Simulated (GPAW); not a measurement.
## 1T-IrS2 monolayer: dipole along the normal against field, fitted and tested on a withheld row

System: 1T-IrS2 monolayer, 2 S and 1 Ir in the cell. Cell as run: a = 3.563, b = 3.562, c = 20.388 Å, angles 90.0, 90.0, 120.0°, 3 atoms. From the study “1T-IrS2 monolayer in an electric field”.

Method: GPAW, PAW setups; layer in a repeated cell with vacuum, relaxation of atoms and in-plane cell; induced dipole against applied field (GPAW 26.7.0). Settings shared by all rows: cutoff 400 eV. The cell holds an odd number of electrons, so without spin polarisation it must come out metallic and without a moment, whatever its true state. The layer's cell and atoms come from the relaxation; spin-orbit coupling and temperature are left out.

The table, with one value held back:

```csv
field (V/Å),dipole along the normal (e·Å)
-0.2,-0.0544
-0.1,-0.0272
-0.05,?
0,0.0005
0.05,0.0136
0.1,0.0272
0.2,0.0544
0.3,0.0816
```

Choose a law, fit it, and give the withheld dipole along the normal (field = -0.05 V/Å).

**Law.** In a weak field the induced dipole is proportional to the field, so the points should lie on a straight line whose intercept is the permanent dipole. In symbols, p = c0 + c1 F, with dipole along the normal in e·Å.

**Fit.** Least squares on 7 rows: the means are 0.05 for F and 0.0136714 for the value; the sums about the means are Sxx = 0.175 and Sxy = 0.047575. So c1 = Sxy/Sxx = 0.271857 and c0 = 0.0136714 − c1 × 0.05 = 7.8571e-5.

```csv
field (V/Å),computed,fit,computed − fit
-0.2,-0.0544,-0.05429,-0.00011
-0.1,-0.0272,-0.02711,-0.00009
0,0.0005,0.00008,0.00042
0.05,0.0136,0.01367,-0.00007
0.1,0.0272,0.02726,-0.00006
0.2,0.0544,0.05445,-0.00005
0.3,0.0816,0.08164,-0.00004
```

The slope, 0.272 e Å²/V, is the response of the cell; times 14.40 eV Å it is a polarisability volume α of 3.91 Å³. Over the cell's area of 10.99 Å², 4πα/A = 4.48 Å, which in a slab model is d (1 − 1/ε).

**Prediction.** At field = -0.05 V/Å the law predicts -0.01351 e·Å. The computed value is -0.0136 e·Å, 0.00009 below the prediction. The row lies between fitted rows, so this is an interpolation. The miss is smaller than the rms residual of the fit, 0.00017.

Wall times in the study that this comes from, which may hold more runs than are used here (GPAW, whole script, PBE, IrS2, 3 atoms, k-mesh 9×9, cutoff 400 eV): 8 runs, 28 s to 1.8 min each, on 1 thread of Arm Neoverse V1, shared host.

[Logs are printed without paths, hosts, clocks, repeated set-up lines and the standing remarks that a program may print on its own settings, such as how far it seeks lower states.]

[Hosts, paths, dates, database ids (printed as entryN), source tags and the programs' standing remarks are cut or masked in the printed files.]
